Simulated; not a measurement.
# 1T-ZnBr2 monolayer in a perpendicular field, part 2 of 2

What dipole does a perpendicular field induce in the 1T-ZnBr2 monolayer, and does the gap follow? A positive field points along +c.

Plane-wave DFT, PBE-D3(BJ), built-in PAW.

So far, gap on the k-mesh (eV): step 2 (relaxation) 3.48.

## (3) Atoms held, field 0, start network

A sawtooth potential applies the field, turning back in the middle of the vacuum. With the dipole correction the typed value is the field outside the slab. The induced dipole is small, so the SCF threshold is tight.

The cell differs from the one that the last finished run ended in (c 36.627 → 20.986 Å).

input.yaml

```yaml
crystal:
  lattice:
    - [3.7429817681, 0.0, 0.0]
    - [-1.8714908841, 3.2415172971, 0.0]
    - [0.0, 0.0, 20.9863372951]
  atoms:
    - { symbol: Br, position: [0.6666666667, 0.3333333333, 0.4288504408] }
    - { symbol: Zn, position: [0.0, 0.0, 0.5] }
    - { symbol: Br, position: [0.3333333333, 0.6666666667, 0.5711495592] }
kpoints:
  mp_grid: { grid: [18, 18, 1] }
  band_path:
    path: [[0, 0, 0], [0.5, 0, 0], [0.33333333, 0.33333333, 0], [0, 0, 0]]
    npoints: 16
hamiltonian:
  xc: pbe
  dispersion: d3bj
scf:
  occupations: { method: fermi_dirac, width: 0.02585 }
  convergence: { dr2_threshold: 1.0e-10 }
efield:
  axis: 3
  dipole_correction: true
  ramp_position: 0.97
  ramp_width: 0.06
  amplitude: 0
output:
  dos: { projected: true, e_range: [-6, 5] }
  write_potential: true
  write_density: true
  volumetric_format: npy
  elf: true
```

Launch:

```sh
dft run input.yaml --threads 2 --pin off --max-ram 3072MiB --backend cpu --events-out ev --progress --plain --runs-dir out
```

Numbers of over 12 decimals in the logs are rounded to 6 here.

What it wrote:

```text
[...]
Crystal: 3 atoms, lattice volume = 254.626 Å³
Basis set: ecut = 420 eV, 4991 PW (Γ)
Bands: 17, of which v1, the nominal top of the filled ones, is band 13 counted from 1 (12 counted from 0)
Symmetry: 6 space group operations
k-points: 37 of 324 (time reversal used)
[...]
SCF iter   1: F=—  HF=-8888.456664 eV  |F-HF|=—  |Δ(HF+E_count)|=         —  Δρ=6.47e-4  dr2=1.42e-3  ethr=1.77e-3  p=0.000 e·Å  D=2.24e-14 V/Å  ΔV_dip=-0.00 eV  dr2_dipole=1.15e-8  V_vac-E_F(+/−)=5.17/5.17 eV  ⟨swp⟩=12.7  Hψ=5258  notcnv=0
efield: sawtooth ramp at fractional position 0.9700 (set: `efield.ramp_position`, or a place that a band, a saddle search or an elastic batch's reference lends), width 0.0600; the density the first Hamiltonian is built on has a dipole p = 0.000 e·Å; the dipole correction subtracts the counter field D = 2.24e-14 V/Å, which shifts the + side's vacuum level by -0.00 eV against the − side's; the planar-averaged density in the ramp window peaks in size at 4.8e-6 e/Å³
[...]
SCF iter   2: F=—  HF=-8888.458759 eV  |F-HF|=—  |Δ(HF+E_count)|=   2.10e-3  Δρ=4.24e-4  dr2=1.50e-3  ethr=5.46e-6  p=-0.000 e·Å  D=-6.39e-5 V/Å  ΔV_dip=0.00 eV  dr2_dipole=8.04e-8  V_vac-E_F(+/−)=5.24/5.24 eV  ⟨swp⟩=3.2  Hψ=1863  notcnv=0
[...]
SCF iter  10: F=-8888.458757 eV  HF=-8888.458757 eV  |F-HF|=1.82e-12  |Δ(HF+E_count)|=  7.46e-11  Δρ=8.90e-8  dr2=1.62e-11  ethr=1.00e-12  p=-0.000 e·Å  D=-9.26e-8 V/Å  ΔV_dip=0.00 eV  dr2_dipole=2.94e-13  V_vac-E_F(+/−)=5.22/5.22 eV  ⟨swp⟩=4.6  Hψ=1856  notcnv=0
SCF 1 converged in 10 iterations: F = -8888.458757 eV  dr2 = 1.62e-11
[...]
NSCF: frozen V_eff on 49 k-points
efield: sawtooth ramp at fractional position 0.9700 (kept from the solve that this one continues, or follows in the run), width 0.0600; the density the first Hamiltonian is built on has a dipole p = -0.000 e·Å; the dipole correction subtracts the counter field D = -9.26e-8 V/Å, which shifts the + side's vacuum level by +0.00 eV against the − side's; the planar-averaged density in the ramp window peaks in size at 3.3e-6 e/Å³
WARN: The output density's exchange-correlation potential varies sharply where the density is thin. Do not read a vacuum level from v_tot or v_xc, or from such a field of the output density. On a cell that repeats whose density bears no net charge and no dipole along the vacuum's axis use v_es (v_loc + v_h of the components); under efield.dipole_correction with no amplitude use v_es + v_field, which holds any externa [...]
SCF converged after 10 iterations
Free energy (F): -8888.458757 eV
[...]
Internal energy: -8888.458757 eV  (E = F + TS)
E sigma→0 (E₀):  -8888.458757 eV
Fermi energy:    -2.072502 eV
Dipole field:    D = 0.000001 V/Å  (p = 0.000001 e·Å, saw-weighted, corrected)
Work function:   Φ+ = 5.2185 eV   Φ− = 5.2186 eV
Levels:          The Fermi level and band energies are counted from a zero that moves with the ramp; work functions are not
[...]
--- Band table (eV; the first three rows and the last of 37) ---
  k-point 0: bands = [... 9 lower, -4.1235, -4.1235, -3.8492, -3.8492, -0.2233, 1.7168, 2.8410, 2.8608]
  k-point 1: bands = [... 9 lower, -4.2954, -4.1849, -3.9473, -3.8371, -0.0947, 1.8741, 2.8726, 2.8785]
  k-point 2: bands = [... 9 lower, -4.6234, -4.3324, -4.2290, -3.8286, 0.2058, 2.2449, 2.8768, 2.9935]
  k-point 36: bands = [... 9 lower, -6.5042, -6.1481, -4.4632, -4.4632, 0.4443, 3.8253, 3.8253, 5.6584]
```

Wall time 20 s (2 threads of Intel Xeon at 2.70GHz, shared host); peak memory 0.55 GiB.

Numbers from this step:

| Property | Result |
| --- | --- |
| gap on the k-mesh | 3.474 eV |
| dipole along the normal | 7.80e-7 e·Å |
| gap along the path | 3.475 eV |
| smallest direct gap along the path | 3.626 eV |
| ionisation energy, upper face | 6.975 eV |
| electron affinity, upper face | 3.500 eV |
| gap, the smaller of path and mesh | 3.474 eV |

Running mean over a fixed 2.8 Å (it still follows the layers) of the planar mean; the ramp of the sawtooth is left out. Electron's electrostatic potential energy less the Fermi level against z:

```csv
z (Å),electron's electrostatic potential energy less the Fermi level (eV)
3.0,5.22
3.5,5.22
4.0,5.22
4.5,5.22
5.0,5.22
5.5,5.21
6.0,5.19
6.5,5.06
7.0,4.46
7.5,2.41
8.0,-0.190
8.5,-1.99
9.0,-3.75
9.5,-5.46
10.0,-5.90
10.5,-5.71
11.0,-5.90
11.5,-5.43
12.0,-3.70
12.5,-1.95
13.0,-0.124
13.5,2.48
14.0,4.50
14.5,5.07
15.0,5.19
15.5,5.21
16.0,5.22
16.5,5.22
17.0,5.22
17.5,5.22
18.0,5.22
```

The density of states has structure finer than the step of the table below, so its rows give means over 0.25 eV, whole bins alone (the curve runs from -6 to 3.7 eV). Peaks (eV: height): -5.830: 15.4, -5.340: 4.50, -3.460: 12.6, -2.530: 8.91, -2.330: 9.86, -2.250: 13.7, -2.110: 14.6.

Table of density of states by energy, zero at the Fermi level of the run, which the smearing sets inside the gap; means over each step:

energy (eV), density of states (states/eV a cell) and a bar:
```
    -5.75        4.9 ###################
    -5.50        2.3 #########
    -5.25        0.9 ####
    -5.00        1.4 #####
    -4.75        1.9 #######
    -4.50        1.6 ######
    -4.25        1.5 ######
    -4.00        1.7 #######
    -3.75        2.3 #########
    -3.50        4.6 ##################
    -3.25        3.0 ############
    -3.00        2.0 ########
    -2.75        2.1 ########
    -2.50        4.8 ###################
    -2.25        7.6 ##############################
    -2.00        5.1 ####################
    -1.75        1.3 #####
    -1.50        0.0 
    -1.25        0.0 
    -1.00        0.0 
    -0.75        0.0 
    -0.50        0.0 
    -0.25        0.0 
     0.00        0.0 
     0.25        0.0 
     0.50        0.0 
     0.75        0.0 
     1.00        0.0 
     1.25        0.0 
     1.50        0.0 
     1.75        0.5 ##
     2.00        1.2 #####
     2.25        1.7 #######
     2.50        2.9 ############
     2.75        1.3 #####
     3.00        0.0
```

Projected DOS per atom over height of the atomic layer and energy from the Fermi level. Layers: Br Zn Br from below.

Values in states/eV, 22 rows by 3 columns, each cell a mean:
```
0.00 0.00 0.00
0.00 0.00 0.00
0.47 1.34 0.47
0.28 0.87 0.28
0.07 0.26 0.07
0.00 0.00 0.00
0.00 0.00 0.00
0.00 0.00 0.00
0.00 0.00 0.00
0.00 0.00 0.00
0.00 0.00 0.00
0.00 0.00 0.00
1.00 0.10 1.00
3.08 0.28 3.08
1.42 0.08 1.42
1.20 0.05 1.20
1.71 0.07 1.71
0.81 0.06 0.81
0.77 0.07 0.77
0.72 0.04 0.72
0.58 0.46 0.58
0.89 1.16 0.89
```
Columns: height of the atomic layer (Å) from 9 to 12.0; rows upwards: energy from the Fermi level (eV) from -5.96 to 3.67.

Electronic bands along the path, in eV, zero at the Fermi level of the run, which the smearing sets inside the gap:

```csv
point,band 10,band 11,band 12,band 13,band 14,band 15,band 16,band 17
Γ,-2.05,-2.05,-1.78,-1.78,1.85,3.79,4.91,4.93
halfway,-3.09,-2.76,-2.40,-1.83,2.58,4.49,5.53,5.78
M,-3.45,-3.29,-2.25,-1.98,1.72,4.58,6.05,6.15
halfway,-3.90,-3.55,-2.39,-2.23,2.23,5.43,6.15,6.58
K,-4.43,-4.08,-2.39,-2.39,2.52,5.90,5.90,7.73
halfway,-3.68,-2.72,-2.39,-2.13,2.74,5.18,5.29,6.18
Γ,-2.05,-2.05,-1.78,-1.78,1.85,3.79,4.91,4.93
```

Valence density in the ca plane at fractional y = 0.000, with atoms of Zn within 0.2 Å of it. It is the smooth field of the valence electrons, not physical close to the nuclei.

Values in units of 1e0 e/Å³, 6 rows by 16 columns, each cell a mean:
```
0.0 0.0 0.0 0.0 0.0 0.0 0.0 0.1 4.0 4.0 0.1 0.0 0.0 0.0 0.0 0.0
0.0 0.0 0.0 0.0 0.0 0.0 0.1 0.2 0.3 0.3 0.2 0.1 0.0 0.0 0.0 0.0
0.0 0.0 0.0 0.0 0.0 0.0 0.1 0.4 0.2 0.2 0.4 0.1 0.0 0.0 0.0 0.0
0.0 0.0 0.0 0.0 0.0 0.0 0.1 0.3 0.2 0.2 0.3 0.1 0.0 0.0 0.0 0.0
0.0 0.0 0.0 0.0 0.0 0.0 0.0 0.1 0.5 0.5 0.1 0.0 0.0 0.0 0.0 0.0
0.0 0.0 0.0 0.0 0.0 0.0 0.0 0.1 7.8 7.8 0.1 0.0 0.0 0.0 0.0 0.0
```
Columns run along c (16.0 Å, from fractional 0.08 to 0.85 of the cell), rows up along a (3.7 Å). Atoms in or near the plane, at fractional coordinates: Zn at (0.50, 0.00).

Electrostatic potential energy in the ca plane at fractional y = 0.000, with atoms of Zn within 0.2 Å of it. With pseudopotentials it is smooth inside the atoms' cores, unlike the true potential.

Ten even steps from '0' (-25 eV) to '9' (3 eV), each cell a mean:
```
99999999999999999999972000068999999999999999
99999999999999999999986100378999999999999999
99999999999999999999888766788899999999999999
99999999999999999998788888887889999999999999
99999999999999999987778899877789999999999999
99999999999999999988778888887789999999999999
99999999999999999998888877888899999999999999
99999999999999999999987423688999999999999999
99999999999999999999984000168999999999999999
99999999999999999999972000058999999999999999
```
Columns run along c (16.0 Å, from fractional 0.08 to 0.85 of the cell; values clipped at the 3rd and 97th percentile), rows up along a (3.7 Å). Atoms in or near the plane, at fractional coordinates: Zn at (0.50, 0.00).

ELF in the ca plane at fractional y = 0.000, with atoms of Zn within 0.2 Å of it. It is the smooth field of the valence electrons, not physical close to the nuclei.

Values, 6 rows by 16 columns, each cell a mean:
```
0.00 0.00 0.00 0.00 0.00 0.00 0.03 0.12 0.09 0.09 0.11 0.03 0.00 0.00 0.00 0.00
0.00 0.00 0.00 0.00 0.00 0.04 0.30 0.50 0.20 0.20 0.50 0.30 0.04 0.00 0.00 0.00
0.00 0.00 0.00 0.00 0.00 0.12 0.59 0.77 0.35 0.35 0.77 0.59 0.12 0.00 0.00 0.00
0.00 0.00 0.00 0.00 0.00 0.10 0.54 0.73 0.32 0.32 0.73 0.54 0.10 0.00 0.00 0.00
0.00 0.00 0.00 0.00 0.00 0.02 0.18 0.34 0.16 0.16 0.34 0.18 0.02 0.00 0.00 0.00
0.00 0.00 0.00 0.00 0.00 0.00 0.02 0.09 0.07 0.07 0.09 0.02 0.00 0.00 0.00 0.00
```
Columns run along c (16.0 Å, from fractional 0.08 to 0.85 of the cell), rows up along a (3.7 Å). Atoms in or near the plane, at fractional coordinates: Zn at (0.50, 0.00).

The gap is 3.47 eV, with the valence edge 6.97 eV and the conduction edge 3.50 eV under the upper vacuum level.

## (4) Single point, field 0.1 V/Å

input.yaml, as its differences from that of step 3:

```diff
@@ -23,7 +23,6 @@
   dipole_correction: true
-  ramp_position: 0.97
-  ramp_width: 0.06
-  amplitude: 0
+  ramp_position: 0.9476
+  ramp_width: 0.1048
+  amplitude: 0.1
 output:
-  dos: { projected: true, e_range: [-6, 5] }
   write_potential: true
@@ -31,2 +30 @@
   volumetric_format: npy
-  elf: true
```

What it wrote:

```text
[...]
Crystal: 3 atoms, lattice volume = 254.626 Å³
Basis set: ecut = 420 eV, 4991 PW (Γ)
Bands: 17, of which v1, the nominal top of the filled ones, is band 13 counted from 1 (12 counted from 0)
Symmetry: 6 space group operations
k-points: 37 of 324 (time reversal used)
[...]
--- Band table (eV; the first three rows and the last of 37) ---
  k-point 0: bands = [... 9 lower, -4.1254, -4.1254, -3.8481, -3.8481, -0.2246, 1.7150, 2.5617, 3.0936]
  k-point 1: bands = [... 9 lower, -4.2969, -4.1864, -3.9466, -3.8363, -0.0960, 1.8715, 2.5946, 3.1149]
  k-point 2: bands = [... 9 lower, -4.6235, -4.3336, -4.2286, -3.8282, 0.2045, 2.2364, 2.6856, 3.1443]
  k-point 36: bands = [... 9 lower, -6.4997, -6.1483, -4.4728, -4.4540, 0.4439, 3.8154, 3.8326, 5.6556]
[key lines of the parts left out:]
SCF converged after 12 iterations
Free energy (F): -8888.460305 eV
Fermi energy:    -2.072496 eV
Dipole field:    D = 0.022000 V/Å  (p = 0.030958 e·Å, saw-weighted, corrected)
```

Wall time 16 s (2 threads); peak memory 0.53 GiB; 31 s of CPU time.

The dipole is 0.0310 e·Å, and the gap 3.474 eV.

## (5) Atoms held, field -0.1 V/Å

input.yaml, as its differences from that of step 4:

```diff
@@ -25,3 +25,3 @@
   ramp_width: 0.1048
-  amplitude: 0.1
+  amplitude: -0.1
 output:
```

What it wrote:

```text
[...]
Crystal: 3 atoms, lattice volume = 254.626 Å³
Basis set: ecut = 420 eV, 4991 PW (Γ)
Bands: 17, of which v1, the nominal top of the filled ones, is band 13 counted from 1 (12 counted from 0)
Symmetry: 6 space group operations
k-points: 37 of 324 (time reversal used)
[...]
--- Band table (eV; the first three rows and the last of 37) ---
  k-point 0: bands = [... 9 lower, -4.1254, -4.1254, -3.8481, -3.8481, -0.2246, 1.7150, 2.5617, 3.0936]
  k-point 1: bands = [... 9 lower, -4.2969, -4.1864, -3.9466, -3.8363, -0.0960, 1.8715, 2.5946, 3.1149]
  k-point 2: bands = [... 9 lower, -4.6235, -4.3336, -4.2286, -3.8282, 0.2045, 2.2364, 2.6856, 3.1443]
  k-point 36: bands = [... 9 lower, -6.4997, -6.1483, -4.4728, -4.4540, 0.4439, 3.8154, 3.8326, 5.6556]
[key lines of the parts left out:]
SCF converged after 11 iterations
Free energy (F): -8888.460305 eV
Fermi energy:    -2.072495 eV
Dipole field:    D = -0.021999 V/Å  (p = -0.030956 e·Å, saw-weighted, corrected)
```

Wall time 15 s (2 threads); peak memory 0.53 GiB; 29 s of CPU time.

The dipole is -0.0310 e·Å, and the gap 3.474 eV.

## (6) Response, atoms held

This step: plane-wave DFT, PBE-D3(BJ), built-in PAW; response to a field along the normal, atoms held.

The dipoles give the slope, and the difference of two potentials shows where the field is screened.

This step gave:

- equivalent conductor thickness p/(ε₀AE): 4.617 Å
- distance between the outer atoms: 2.986 Å

Table of dipole of the cell by applied field:

```csv
applied field (V/Å),dipole of the cell (e·Å)
-0.1000,-0.0310
0.0000,7.8e-7
0.1000,0.0310
```

Local field over the applied field, running mean. From the potentials at -0.1 and 0.1 V/Å; running mean over 2.5 Å. Table of local field over applied field by z:

```csv
z (Å),local field over applied field
4.08,1.000
4.37,1.000
4.81,0.998
5.10,0.997
5.54,0.991
5.83,0.983
6.12,0.968
6.56,0.922
6.85,0.868
7.14,0.793
7.58,0.654
7.87,0.554
8.31,0.402
8.60,0.312
8.89,0.242
9.33,0.179
9.62,0.162
9.91,0.155
10.35,0.148
10.64,0.148
11.08,0.155
11.37,0.162
11.66,0.179
12.10,0.242
12.39,0.312
12.68,0.402
13.12,0.554
13.41,0.654
13.85,0.793
14.14,0.868
14.43,0.922
14.87,0.968
15.16,0.983
15.45,0.991
15.89,0.997
16.18,0.998
16.61,1.000
16.91,1.000
```

Electrons, planar mean, per unit field. The induced electron density by z:

z (Å), induced electron density (e/Å³ per V/Å) and a bar from the least value:
```
     4.08    0.00000 ###############
     4.52    0.00000 ###############
     4.96    0.00001 ###############
     5.39    0.00002 ###############
     5.83    0.00007 ###############
     6.27    0.00020 ################
     6.70    0.00051 #################
     7.14    0.00123 ####################
     7.58    0.00253 #########################
     8.02    0.00363 ##############################
     8.45    0.00231 #########################
     8.89    0.00101 ###################
     9.33    0.00026 ################
     9.76   -0.00135 #########
    10.20   -0.00090 ###########
    10.78    0.00090 ###################
    11.22    0.00135 #####################
    11.66   -0.00026 ##############
    12.10   -0.00101 ###########
    12.53   -0.00231 #####
    12.97   -0.00363 
    13.41   -0.00253 #####
    13.85   -0.00123 ##########
    14.28   -0.00051 #############
    14.72   -0.00020 ##############
    15.16   -0.00007 ###############
    15.59   -0.00002 ###############
    16.03   -0.00001 ###############
    16.47    0.00000 ###############
    16.91    0.00000 ###############
```

The smaller of the gaps on the path and on the k-mesh, counted as 0 under 0.03 eV; in a wide-gap layer a fall can come from a state in the tilted vacuum. The gap stays at 3.47 eV for applied field from -0.1 to 0.1 V/Å.

By hand: between -0.1 and 0.1 V/Å the dipole changes by 0.06191 e·Å, a slope of 0.3096 e·Å²/V. A perfect conductor of thickness t has p = ε₀AEt, so t = 180.95 × 0.3096 / 12.133 = 4.62 Å (e/ε₀ = 180.95 V·Å, A in Å²).

The induced dipole is that of a conductor 4.62 Å thick.

## (7) Results

```yaml
gap_without_field: 3.47 eV
ionisation_energy_upper_face: 6.97 eV
electron_affinity_upper_face: 3.50 eV
equivalent_conductor_thickness_atoms_held: 4.62 Å
```

**Reading.** The induced dipole equals that of a perfect conductor 4.62 Å thick, while the outer atoms lie 2.99 Å apart; an out-of-plane ε follows only once a thickness t is chosen, by 1 − 1/ε = 4.62 Å / t. The gap stays within 0.01 eV of 3.47 eV over the fields run, up to 0.1 V/Å in size. Semilocal functionals give gaps that are too small, and excitons are not included. Spin-orbit coupling is left out.

[Logs are printed without paths, hosts, clocks, repeated set-up lines and the standing remarks that a program may print on its own settings, such as how far it seeks lower states.]

[Hosts, paths, dates, database ids (printed as entryN), source tags and the programs' standing remarks are cut or masked in the printed files.]

[Maps of the electrostatic potential energy from the program leave out the sawtooth potential of an applied field or a dipole correction, so their vacuum need not be flat; planar profiles and work functions include it.]

[The density of states shown here was stored with 400 of the rows of the run's finer table, so its peaks can read low, often by over a quarter, or be missed, and its means over a window can be off by a tenth or more.]
